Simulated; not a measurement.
# Slab bands of Au(111)-(√3×√3)R30°-As surface alloy

Aim: the slab bands of Au(111)-(√3×√3)R30°-As surface alloy, with their weight on the outer layers.

Program: an electronic-structure code. Level of theory: plane-wave DFT, PBEsol, built-in PAW, in the first sound run; inputs show where later runs differ. Results are calculated unless marked as measured.

### 1. Set-up

The cell holds 15 atoms: 14 Au and 1 As. Cell: a = 4.997 Å, b = 4.997 Å, c = 28.022 Å, α = 90.0°, β = 90.0°, γ = 60.0°. Vacuum lies along c.

### 2. Relaxation

The structure is relaxed first, because levels and dipoles at a surface follow the positions of the outer atoms.

Contents of input.yaml:

```yaml
crystal:
  lattice:
    - [4.9969590753, 0.0, 0.0]
    - [2.4984795376, 4.3274935009, 0.0]
    - [0.0, 0.0, 28.0223563932]
  atoms:
    - { symbol: Au, position: [0.0, 0.33333333, 0.3211721339] }
    - { symbol: Au, position: [0.33333333, 0.66666667, 0.3211721339] }
    - { symbol: Au, position: [0.66666667, 0.0, 0.3211721339] }
    - { symbol: Au, position: [0.0, 0.0, 0.4052331981] }
    - { symbol: Au, position: [0.33333333, 0.33333333, 0.4052331981] }
    - { symbol: Au, position: [0.66666667, 0.66666667, 0.4052331981] }
    - { symbol: Au, position: [0.0, 0.66666667, 0.4892942622] }
    - { symbol: Au, position: [0.33333333, 0.0, 0.4892942622] }
    - { symbol: Au, position: [0.66666667, 0.33333333, 0.4892942622] }
    - { symbol: Au, position: [0.0, 0.33333333, 0.5733553263] }
    - { symbol: Au, position: [0.33333333, 0.66666667, 0.5733553263] }
    - { symbol: Au, position: [0.66666667, 0.0, 0.5733553263] }
    - { symbol: Au, position: [0.0, 0.0, 0.6574163905] }
    - { symbol: Au, position: [0.33333333, 0.33333333, 0.6574163905] }
    - { symbol: As, position: [0.66666667, 0.66666667, 0.6788278661] }
kpoints:
  mp_grid: { grid: [12, 12, 1] }
hamiltonian:
  xc: pbesol
scf:
  occupations: { method: fermi_dirac, width: 0.1 }
  convergence: { dr2_threshold: 1.0e-08 }
efield:
  axis: 3
  dipole_correction: true
  ramp_position: 0.97
  ramp_width: 0.06
relax:
  f_tol: 0.01
  max_steps: 60
  constraints: [{ sites: [0, 1, 2, 3, 4, 5] }]
output:
  write_potential: true
  write_density: true
  volumetric_format: npy
```

The run is started by

```bash
$ dft run input.yaml --threads 4 --pin off --max-ram 12288MiB --backend cpu --events-out ev --progress --plain --runs-dir out
```

Numbers of over 12 decimals in the logs are rounded to 6 here.

What it wrote:

```text
Engine: dft, aarch64-unknown-linux-gnu
Pseudopotentials: kind: paw
Pseudopotential: Au, paw, valence charge 19, recommended cutoff 420 eV (normal), Au.paw
Pseudopotential: As, paw, valence charge 15, recommended cutoff 420 eV (normal), As.paw
Functional definition: PBEsol
  exchange = pbesol_x
  correlation = pbesol_c
Crystal: 15 atoms, lattice volume = 605.964 Å³
Basis set: ecut = 420 eV, 11883 PW (Γ), exchange–correlation on 72×72×384 points (8 copies of the dense FFT grid, shifted against one another)
Bands: 169, of which v1, the nominal top of the filled ones, is band 141 counted from 1 (140 counted from 0)
Symmetry: 6 space group operations
Space group: P31m (ITA 157), of the structure as read, at distance tolerance 8.5e-5 Å
k-points: 19 of 144 (time reversal used)
Non-local potential: Au, projectors of the file, l = 0: 3, l = 1: 2, l = 2: 2, l = 3: 1
Non-local potential: As, projectors of the file, l = 0: 2, l = 1: 2, l = 2: 3, l = 3: 1
PAW form: soft (Blöchl's): semilocal exchange-correlation on the pseudo side does not see the compensation charge
PAW frozen core: Au, regenerated for the run's functional, and the local potential with it (the file was generated under x = pbe(κ = 0.804, μ = 0.219515), c = pbe(β = 0.066725))
PAW frozen core: As, regenerated for the run's functional, and the local potential with it (the file was generated under x = pbe(κ = 0.804, μ = 0.219515), c = pbe(β = 0.066725))
PAW one-centre angular grid: Au, 590 points (default); XC on 64 Gauss nodes
PAW one-centre angular grid: As, 590 points (default); XC on 64 Gauss nodes
Initial density: superposition of atomic densities (neutral atoms: chi_scale 0, normalization atom), corrected by the library's trained network
Initial wavefunctions: pseudopotential atomic-orbital guess
Functional: x = pbesol(κ = 0.804, μ = 0.123457), c = pbesol(β = 0.046)
SCF iter   1: F=—  HF=-186909.395116 eV  |F-HF|=—  |Δ(HF+E_count)|=         —  Δρ=5.56e-3  dr2=1.59e0  ethr=1.77e-3  p=0.024 e·Å  D=7.03e-3 V/Å  ΔV_dip=-0.20 eV  dr2_dipole=1.56e-2  V_vac-E_F(+/−)=4.65/4.85 eV  ⟨swp⟩=6.8  Hψ=12785  notcnv=0  defer=228
efield: sawtooth ramp at fractional position 0.9700 (set: `efield.ramp_position`, or a place that a band, a saddle search or an elastic batch's reference lends), width 0.0600; the density the first Hamiltonian is built on has a dipole p = 0.024 e·Å; the dipole correction subtracts the counter field D = 7.03e-3 V/Å, which shifts the + side's vacuum level by -0.20 eV against the − side's; the planar-averaged density in the ramp window peaks in size at 1.0e-5 e/Å³
preconditioner: auto → LDOS  [metal: Δε(μ)=0.028 eV  Ē_g=8.905 eV  σ=0.100 eV  W_gap=0.07  n_scr=122 (ndim 8)  ℏωp=19.0 eV  f_vac=0.534  D(μ)=6.20/eV (n_scr^D=12)  β→1.0]
SCF iter   2: F=—  HF=-186909.355065 eV  |F-HF|=—  |Δ(HF+E_count)|=   4.01e-2  Δρ=3.98e-3  dr2=1.14e-1  ethr=5.67e-4  p=0.048 e·Å  D=1.43e-2 V/Å  ΔV_dip=-0.40 eV  dr2_dipole=3.92e-3  V_vac-E_F(+/−)=4.92/5.33 eV  ⟨swp⟩=2.6  Hψ=5110  notcnv=0  defer=319
SCF iter   3: F=—  HF=-186909.331474 eV  |F-HF|=—  |Δ(HF+E_count)|=   2.36e-2  Δρ=1.49e-3  dr2=2.96e-2  ethr=4.04e-5  p=0.039 e·Å  D=1.16e-2 V/Å  ΔV_dip=-0.32 eV  dr2_dipole=2.01e-4  V_vac-E_F(+/−)=4.90/5.22 eV  ⟨swp⟩=2.8  Hψ=6392  notcnv=0  defer=319
SCF iter   4: F=—  HF=-186909.326641 eV  |F-HF|=—  |Δ(HF+E_count)|=   4.83e-3  Δρ=4.04e-4  dr2=3.02e-3  ethr=1.05e-5  p=0.041 e·Å  D=1.21e-2 V/Å  ΔV_dip=-0.34 eV  dr2_dipole=1.20e-4  V_vac-E_F(+/−)=4.93/5.27 eV  ⟨swp⟩=2.0  Hψ=4282  notcnv=0  defer=319
SCF iter   5: F=—  HF=-186909.326333 eV  |F-HF|=—  |Δ(HF+E_count)|=   3.08e-4  Δρ=6.03e-5  dr2=1.54e-4  ethr=1.07e-6  p=0.041 e·Å  D=1.22e-2 V/Å  ΔV_dip=-0.34 eV  dr2_dipole=4.62e-5  V_vac-E_F(+/−)=4.94/5.28 eV  ⟨swp⟩=2.2  Hψ=4560  notcnv=0  defer=319
SCF iter   6: F=—  HF=-186909.326344 eV  |F-HF|=—  |Δ(HF+E_count)|=   1.09e-5  Δρ=2.28e-5  dr2=1.13e-5  ethr=5.49e-8  p=0.040 e·Å  D=1.21e-2 V/Å  ΔV_dip=-0.34 eV  dr2_dipole=4.65e-6  V_vac-E_F(+/−)=4.95/5.28 eV  ⟨swp⟩=2.2  Hψ=4528  notcnv=0  defer=319
SCF iter   7: F=—  HF=-186909.326498 eV  |F-HF|=—  |Δ(HF+E_count)|=   1.55e-4  Δρ=8.09e-6  dr2=8.05e-7  ethr=4.01e-9  p=0.040 e·Å  D=1.20e-2 V/Å  ΔV_dip=-0.34 eV  dr2_dipole=2.98e-7  V_vac-E_F(+/−)=4.95/5.29 eV  ⟨swp⟩=2.0  Hψ=4990  notcnv=0  defer=305
SCF iter   8: F=—  HF=-186909.326499 eV  |F-HF|=—  |Δ(HF+E_count)|=   7.04e-7  Δρ=3.26e-6  dr2=1.06e-7  ethr=2.86e-10  p=0.040 e·Å  D=1.20e-2 V/Å  ΔV_dip=-0.34 eV  dr2_dipole=2.66e-9  V_vac-E_F(+/−)=4.95/5.29 eV  ⟨swp⟩=2.2  Hψ=4713  notcnv=0  defer=305
SCF iter   9: F=—  HF=-186909.326499 eV  |F-HF|=—  |Δ(HF+E_count)|=   2.29e-7  Δρ=1.21e-6  dr2=1.69e-8  ethr=3.77e-11  p=0.040 e·Å  D=1.20e-2 V/Å  ΔV_dip=-0.33 eV  dr2_dipole=3.95e-10  V_vac-E_F(+/−)=4.95/5.29 eV  ⟨swp⟩=2.7  Hψ=4914  notcnv=0  defer=305
SCF iter  10: F=-186909.326499 eV  HF=-186909.326499 eV  |F-HF|=9.14e-9  |Δ(HF+E_count)|=   5.10e-8  Δρ=4.75e-7  dr2=2.43e-9  ethr=3.56e-12  p=0.040 e·Å  D=1.19e-2 V/Å  ΔV_dip=-0.33 eV  dr2_dipole=2.62e-11  V_vac-E_F(+/−)=4.95/5.29 eV  ⟨swp⟩=9.9  Hψ=20645  notcnv=0
SCF 1 converged in 10 iterations: F = -186909.326499 eV  dr2 = 2.43e-9
  greatest PAW one-centre occupation: 1.001 electrons in one spin orbital (limit 2), on the Au atom at site 8 (counted from 0), in its partial waves of l = 0
relax step   1: F+E_penalty+E_count = -186909.32649916 eV  Δ(F+E_penalty+E_count) = +0.000e0 eV  max|allowed force component| = 6.801e-1 eV/Å  Δτ_max = 0.0000 Å  (10 SCF iters, accepted)
Initial density: handed on by an earlier stage of this run
Initial wavefunctions: those handed on with the density
iter 1 solved again at ethr=1.69e-5 eV; its pass at ethr=3.10e-3 eV (dr2=4.74e-2 eV) is discarded
SCF iter   1: F=—  HF=-186909.477315 eV  |F-HF|=—  |Δ(HF+E_count)|=         —  Δρ=2.06e-3  dr2=2.82e-2  ethr=1.69e-5  p=0.040 e·Å  D=1.19e-2 V/Å  ΔV_dip=-0.33 eV  dr2_dipole=6.97e-3  V_vac-E_F(+/−)=4.94/5.28 eV  ⟨swp⟩=2.0  Hψ=11985  notcnv=0  defer=304
efield: sawtooth ramp at fractional position 0.9700 (set: `efield.ramp_position`, or a place that a band, a saddle search or an elastic batch's reference lends), width 0.0600; the density the first Hamiltonian is built on has a dipole p = 0.040 e·Å; the dipole correction subtracts the counter field D = 1.19e-2 V/Å, which shifts the + side's vacuum level by -0.33 eV against the − side's; the planar-averaged density in the ramp window peaks in size at 8.3e-6 e/Å³
[...]
SCF 3 converged in 8 iterations: F = -186909.602665 eV  dr2 = 7.99e-9
relax step   3: F+E_penalty+E_count = -186909.60266462 eV  Δ(F+E_penalty+E_count) = -1.273e-1 eV  max|allowed force component| = 5.157e-1 eV/Å  Δτ_max = 0.1953 Å  (8 SCF iters, accepted)
[...]
relax step   4: F+E_penalty+E_count = -186909.67210442 eV  Δ(F+E_penalty+E_count) = -6.944e-2 eV  max|allowed force component| = 7.903e-2 eV/Å  Δτ_max = 0.1973 Å  (8 SCF iters, accepted)
[...]
relax step   5: F+E_penalty+E_count = -186909.67811769 eV  Δ(F+E_penalty+E_count) = -6.013e-3 eV  max|allowed force component| = 1.330e-2 eV/Å  Δτ_max = 0.0500 Å  (8 SCF iters, accepted)
SCF iter   1: F=—  HF=-186909.678057 eV  |F-HF|=—  |Δ(HF+E_count)|=         —  Δρ=1.08e-4  dr2=8.01e-5  ethr=3.31e-7  p=0.032 e·Å  D=9.63e-3 V/Å  ΔV_dip=-0.27 eV  dr2_dipole=2.06e-6  V_vac-E_F(+/−)=5.02/5.29 eV  ⟨swp⟩=3.4  Hψ=6601  notcnv=0  defer=310
efield: sawtooth ramp at fractional position 0.9700 (set: `efield.ramp_position`, or a place that a band, a saddle search or an elastic batch's reference lends), width 0.0600; the density the first Hamiltonian is built on has a dipole p = 0.032 e·Å; the dipole correction subtracts the counter field D = 9.63e-3 V/Å, which shifts the + side's vacuum level by -0.27 eV against the − side's; the planar-averaged density in the ramp window peaks in size at 9.1e-6 e/Å³
preconditioner: auto → LDOS  [metal: Δε(μ)=0.056 eV  Ē_g=9.178 eV  σ=0.100 eV  W_gap=0.14  n_scr=122 (ndim 8)  ℏωp=19.0 eV  f_vac=0.541  D(μ)=5.15/eV (n_scr^D=10)  β→1.0]
SCF iter   2: F=—  HF=-186909.678013 eV  |F-HF|=—  |Δ(HF+E_count)|=   4.34e-5  Δρ=6.21e-5  dr2=7.25e-5  ethr=2.85e-8  p=0.032 e·Å  D=9.55e-3 V/Å  ΔV_dip=-0.27 eV  dr2_dipole=1.41e-5  V_vac-E_F(+/−)=5.02/5.29 eV  ⟨swp⟩=2.7  Hψ=6519  notcnv=0  defer=310
SCF iter   3: F=—  HF=-186909.678000 eV  |F-HF|=—  |Δ(HF+E_count)|=   1.33e-5  Δρ=1.43e-5  dr2=1.68e-6  ethr=2.58e-8  p=0.032 e·Å  D=9.63e-3 V/Å  ΔV_dip=-0.27 eV  dr2_dipole=6.55e-9  V_vac-E_F(+/−)=5.02/5.29 eV  ⟨swp⟩=2.0  Hψ=4414  notcnv=0  defer=310
SCF iter   4: F=—  HF=-186909.678168 eV  |F-HF|=—  |Δ(HF+E_count)|=   1.67e-4  Δρ=6.92e-6  dr2=4.73e-7  ethr=5.99e-10  p=0.032 e·Å  D=9.61e-3 V/Å  ΔV_dip=-0.27 eV  dr2_dipole=5.39e-10  V_vac-E_F(+/−)=5.02/5.29 eV  ⟨swp⟩=3.0  Hψ=6586  notcnv=0  defer=310
SCF iter   5: F=—  HF=-186909.678168 eV  |F-HF|=—  |Δ(HF+E_count)|=   8.48e-8  Δρ=1.80e-6  dr2=3.29e-8  ethr=1.68e-10  p=0.032 e·Å  D=9.61e-3 V/Å  ΔV_dip=-0.27 eV  dr2_dipole=3.40e-10  V_vac-E_F(+/−)=5.02/5.29 eV  ⟨swp⟩=2.1  Hψ=4390  notcnv=0  defer=310
SCF iter   6: F=-186909.678168 eV  HF=-186909.678168 eV  |F-HF|=4.19e-9  |Δ(HF+E_count)|=  2.91e-10  Δρ=4.05e-7  dr2=2.05e-9  ethr=3.56e-12  p=0.032 e·Å  D=9.61e-3 V/Å  ΔV_dip=-0.27 eV  dr2_dipole=4.08e-11  V_vac-E_F(+/−)=5.02/5.29 eV  ⟨swp⟩=10.2  Hψ=22061  notcnv=0
SCF 6 converged in 6 iterations: F = -186909.678168 eV  dr2 = 2.05e-9
relax step   6: F+E_penalty+E_count = -186909.67816752 eV  Δ(F+E_penalty+E_count) = -4.983e-5 eV  max|allowed force component| = 1.083e-3 eV/Å  Δτ_max = 0.0055 Å  (6 SCF iters, accepted)
NSCF: frozen V_eff on 19 k-points
the band table was solved once a step of the walk had ended and its energy, with any forces and stress, was formed, with the checks that follow a solve (16154 applications of the Hamiltonian). They found nothing against the state; the energy, forces and stress were not computed again (output.eigenvalues in the input reference)
WARN: The output density's exchange-correlation potential varies sharply where the density is thin. Do not read a vacuum level from v_tot or v_xc, or from such a field of the output density. On a cell that repeats whose density bears no net charge and no dipole along the vacuum's axis use v_es (v_loc + v_h of the components); under efield.dipole_correction with no amplitude use v_es + v_field, which holds any externa [...]
SCF converged after 6 iterations
Free energy (F): -186909.678168 eV
Harris-Foulkes:  -186909.678168 eV  (|F-HF|=4.19e-9)
Internal energy: -186909.510889 eV  (E = F + TS)
E sigma→0 (E₀):  -186909.594528 eV
Entropy (-TS):   -0.167278 eV (-11.152 meV/atom)
Fermi energy:    5.463562 eV
Dipole field:    D = 0.009618 V/Å  (p = 0.032208 e·Å, saw-weighted, corrected)
Work function:   Φ+ = 5.0208 eV   Φ− = 5.2903 eV
Levels:          The Fermi level and band energies are counted from a zero that moves with the ramp; work functions are not
--- Per-component energies (eV) ---
  E_band       = -7202.975908
  E_kinetic    = 8562.717837
  E_local      = -558429.077785  (includes V_loc(G=0)·N_el)
  E_nonlocal   = 419.707627
  E_hartree    = 275510.033530
  E_xc         = -3244.881260
  E_vxc        = -3915.528967  (∫ρ·V_xc dr)
  E_paw        = -135714.120137  (= ΣΔE_a)
  E_vpaw       = -4861.857744  (= ΣTr[D̂ρ^β])
  E_aug_tail   = 0.019995  (compensation charges beyond the density's cutoff)
  E_efield     = 0.000155  (sawtooth field / dipole correction)
  E_vefield    = 0.979290  (∫n·V_field dr)
  E_ewald      = 225980.790014
  E_core_change = 5.299136  (= ΣΔE_core)
  E_smearing   = -0.167278  (= −TS)
  E_closure    = 0.000000  (closes the sum)
  Σ components = -186909.678168   (vs F -186909.678168, Δ=0.00e0)
--- Forces (eV/Å), atoms counted from 1 ---
  atom   1  Au     0.00508483    -0.00880718    -0.08069474
  atom   2  Au    -0.01016966    -0.00000000    -0.08069474
  atom   3  Au     0.00508483     0.00880718    -0.08069474
  atom   4  Au    -0.00000000    -0.00000000     0.02850301
  atom   5  Au     0.00000000     0.00000000     0.02850301
  atom   6  Au     0.00000000    -0.00000000     0.18519327
  atom   7  Au     0.00040571     0.00000000     0.00062091
  atom   8  Au    -0.00020286     0.00035136     0.00062091
  atom   9  Au    -0.00020286    -0.00035136     0.00062091
  atom  10  Au    -0.00005375     0.00009309    -0.00021842
  atom  11  Au     0.00010750     0.00000000    -0.00021842
  atom  12  Au    -0.00005375    -0.00009309    -0.00021842
  atom  13  Au     0.00000000     0.00000000    -0.00009123
  atom  14  Au     0.00000000    -0.00000000    -0.00009123
  atom  15  As     0.00000000    -0.00000000    -0.00108287
  max |Σ_I F_I| component: 5.72e-5 eV/Å
--- Band table (eV; the first three rows and the last of 19) ---
  k-point 0: bands = [... 137 lower, 5.0153, 6.3676, 6.3676, 7.8519, 7.8519, 8.1744, 8.1952, 8.3626, ... 24 higher]
  k-point 1: bands = [... 137 lower, 5.2397, 6.0750, 6.1035, 7.2787, 7.5191, 7.8669, 8.0247, 8.2339, ... 24 higher]
  k-point 2: bands = [... 137 lower, 5.4463, 5.5691, 5.7484, 6.3454, 7.1633, 7.1887, 7.4612, 7.8492, ... 24 higher]
  k-point 18: bands = [... 137 lower, 3.6038, 3.6411, 3.6411, 4.5723, 5.2289, 5.2289, 6.2001, 7.1474, ... 24 higher]
--- Relaxed structure (6 steps of the walk, 6 accepted, 0 SCFs on fresh bases) ---
  F+E_penalty+E_count = -186909.67816752 eV   max|allowed force component| = 1.083e-3 eV/Å
  atoms:
    - { symbol: Au, position: [1.6666666935449825e-9, 0.333333, 0.3211721339] }
    - { symbol: Au, position: [0.333333, 0.666667, 0.3211721339] }
    - { symbol: Au, position: [0.666667, 1.666666673807684e-9, 0.3211721339] }
    - { symbol: Au, position: [0.0, 0.0, 0.405233] }
    - { symbol: Au, position: [0.333333, 0.333333, 0.405233] }
    - { symbol: Au, position: [0.666667, 0.666667, 0.405233] }
    - { symbol: Au, position: [0.00221896, 0.666667, 0.489085] }
    - { symbol: Au, position: [0.331114, 0.00221896, 0.489085] }
    - { symbol: Au, position: [0.666667, 0.331114, 0.489085] }
    - { symbol: Au, position: [-0.00144522, 0.334779, 0.573524] }
    - { symbol: Au, position: [0.334779, 0.666667, 0.573524] }
    - { symbol: Au, position: [0.666667, -0.00144522, 0.573524] }
    - { symbol: Au, position: [2.3264559871395545e-19, -4.652911974232563e-19, 0.659358] }
    - { symbol: Au, position: [0.333333, 0.333333, 0.659358] }
    - { symbol: As, position: [0.666667, 0.666667, 0.655881] }
```

It took 6.3 min on 4 threads of Arm Neoverse V1, shared host; peak memory 2.8 GiB; 25 min of CPU time.

Step by step:

```csv
step,energy less that of the first step (eV),largest force component (eV/Å)
1,0.0000,0.6801
2,-0.1488,0.6570
3,-0.2762,0.5157
4,-0.3456,0.0790
5,-0.3516,0.0133
6,-0.3517,0.0011
```

Forces are held to the 6 operations that the run works with; a distortion that breaks them can't arise in this run.

The atoms that moved most (Å):

```csv
atom,dx,dy,dz,length
As15,0.000,0.000,-0.643,0.643
Au14,0.000,0.000,0.054,0.054
Au13,0.000,0.000,0.054,0.054
Au8,-0.006,0.010,-0.006,0.013
Au7,0.011,0.000,-0.006,0.013
Au9,-0.006,-0.010,-0.006,0.013
Au10,-0.004,0.006,0.005,0.009
Au12,-0.004,-0.006,0.005,0.009
```

Numbers from this step:

```
energy at zero smearing        : -186909.5945 eV
work function, upper face      : 5.021 eV
work function, lower face      : 5.290 eV
dipole along the normal        : 0.03221 e·Å
step between the vacuum levels : -0.2695 eV
```

The relaxation took 6 steps and lowered the energy by 0.35 eV; the largest force on the free atoms ends at 0.0011 eV/Å.

The work function of the upper face is 5.02 eV.

[end of part 1 of 3]

[Logs are printed without paths, hosts, clocks, repeated set-up lines and the standing remarks that a program may print on its own settings, such as how far it seeks lower states.]

[Hosts, paths, dates, database ids (printed as entryN), source tags and the programs' standing remarks are cut or masked in the printed files.]

[Maps of the electrostatic potential energy from the program leave out the sawtooth potential of an applied field or a dipole correction, so their vacuum need not be flat; planar profiles and work functions include it.]
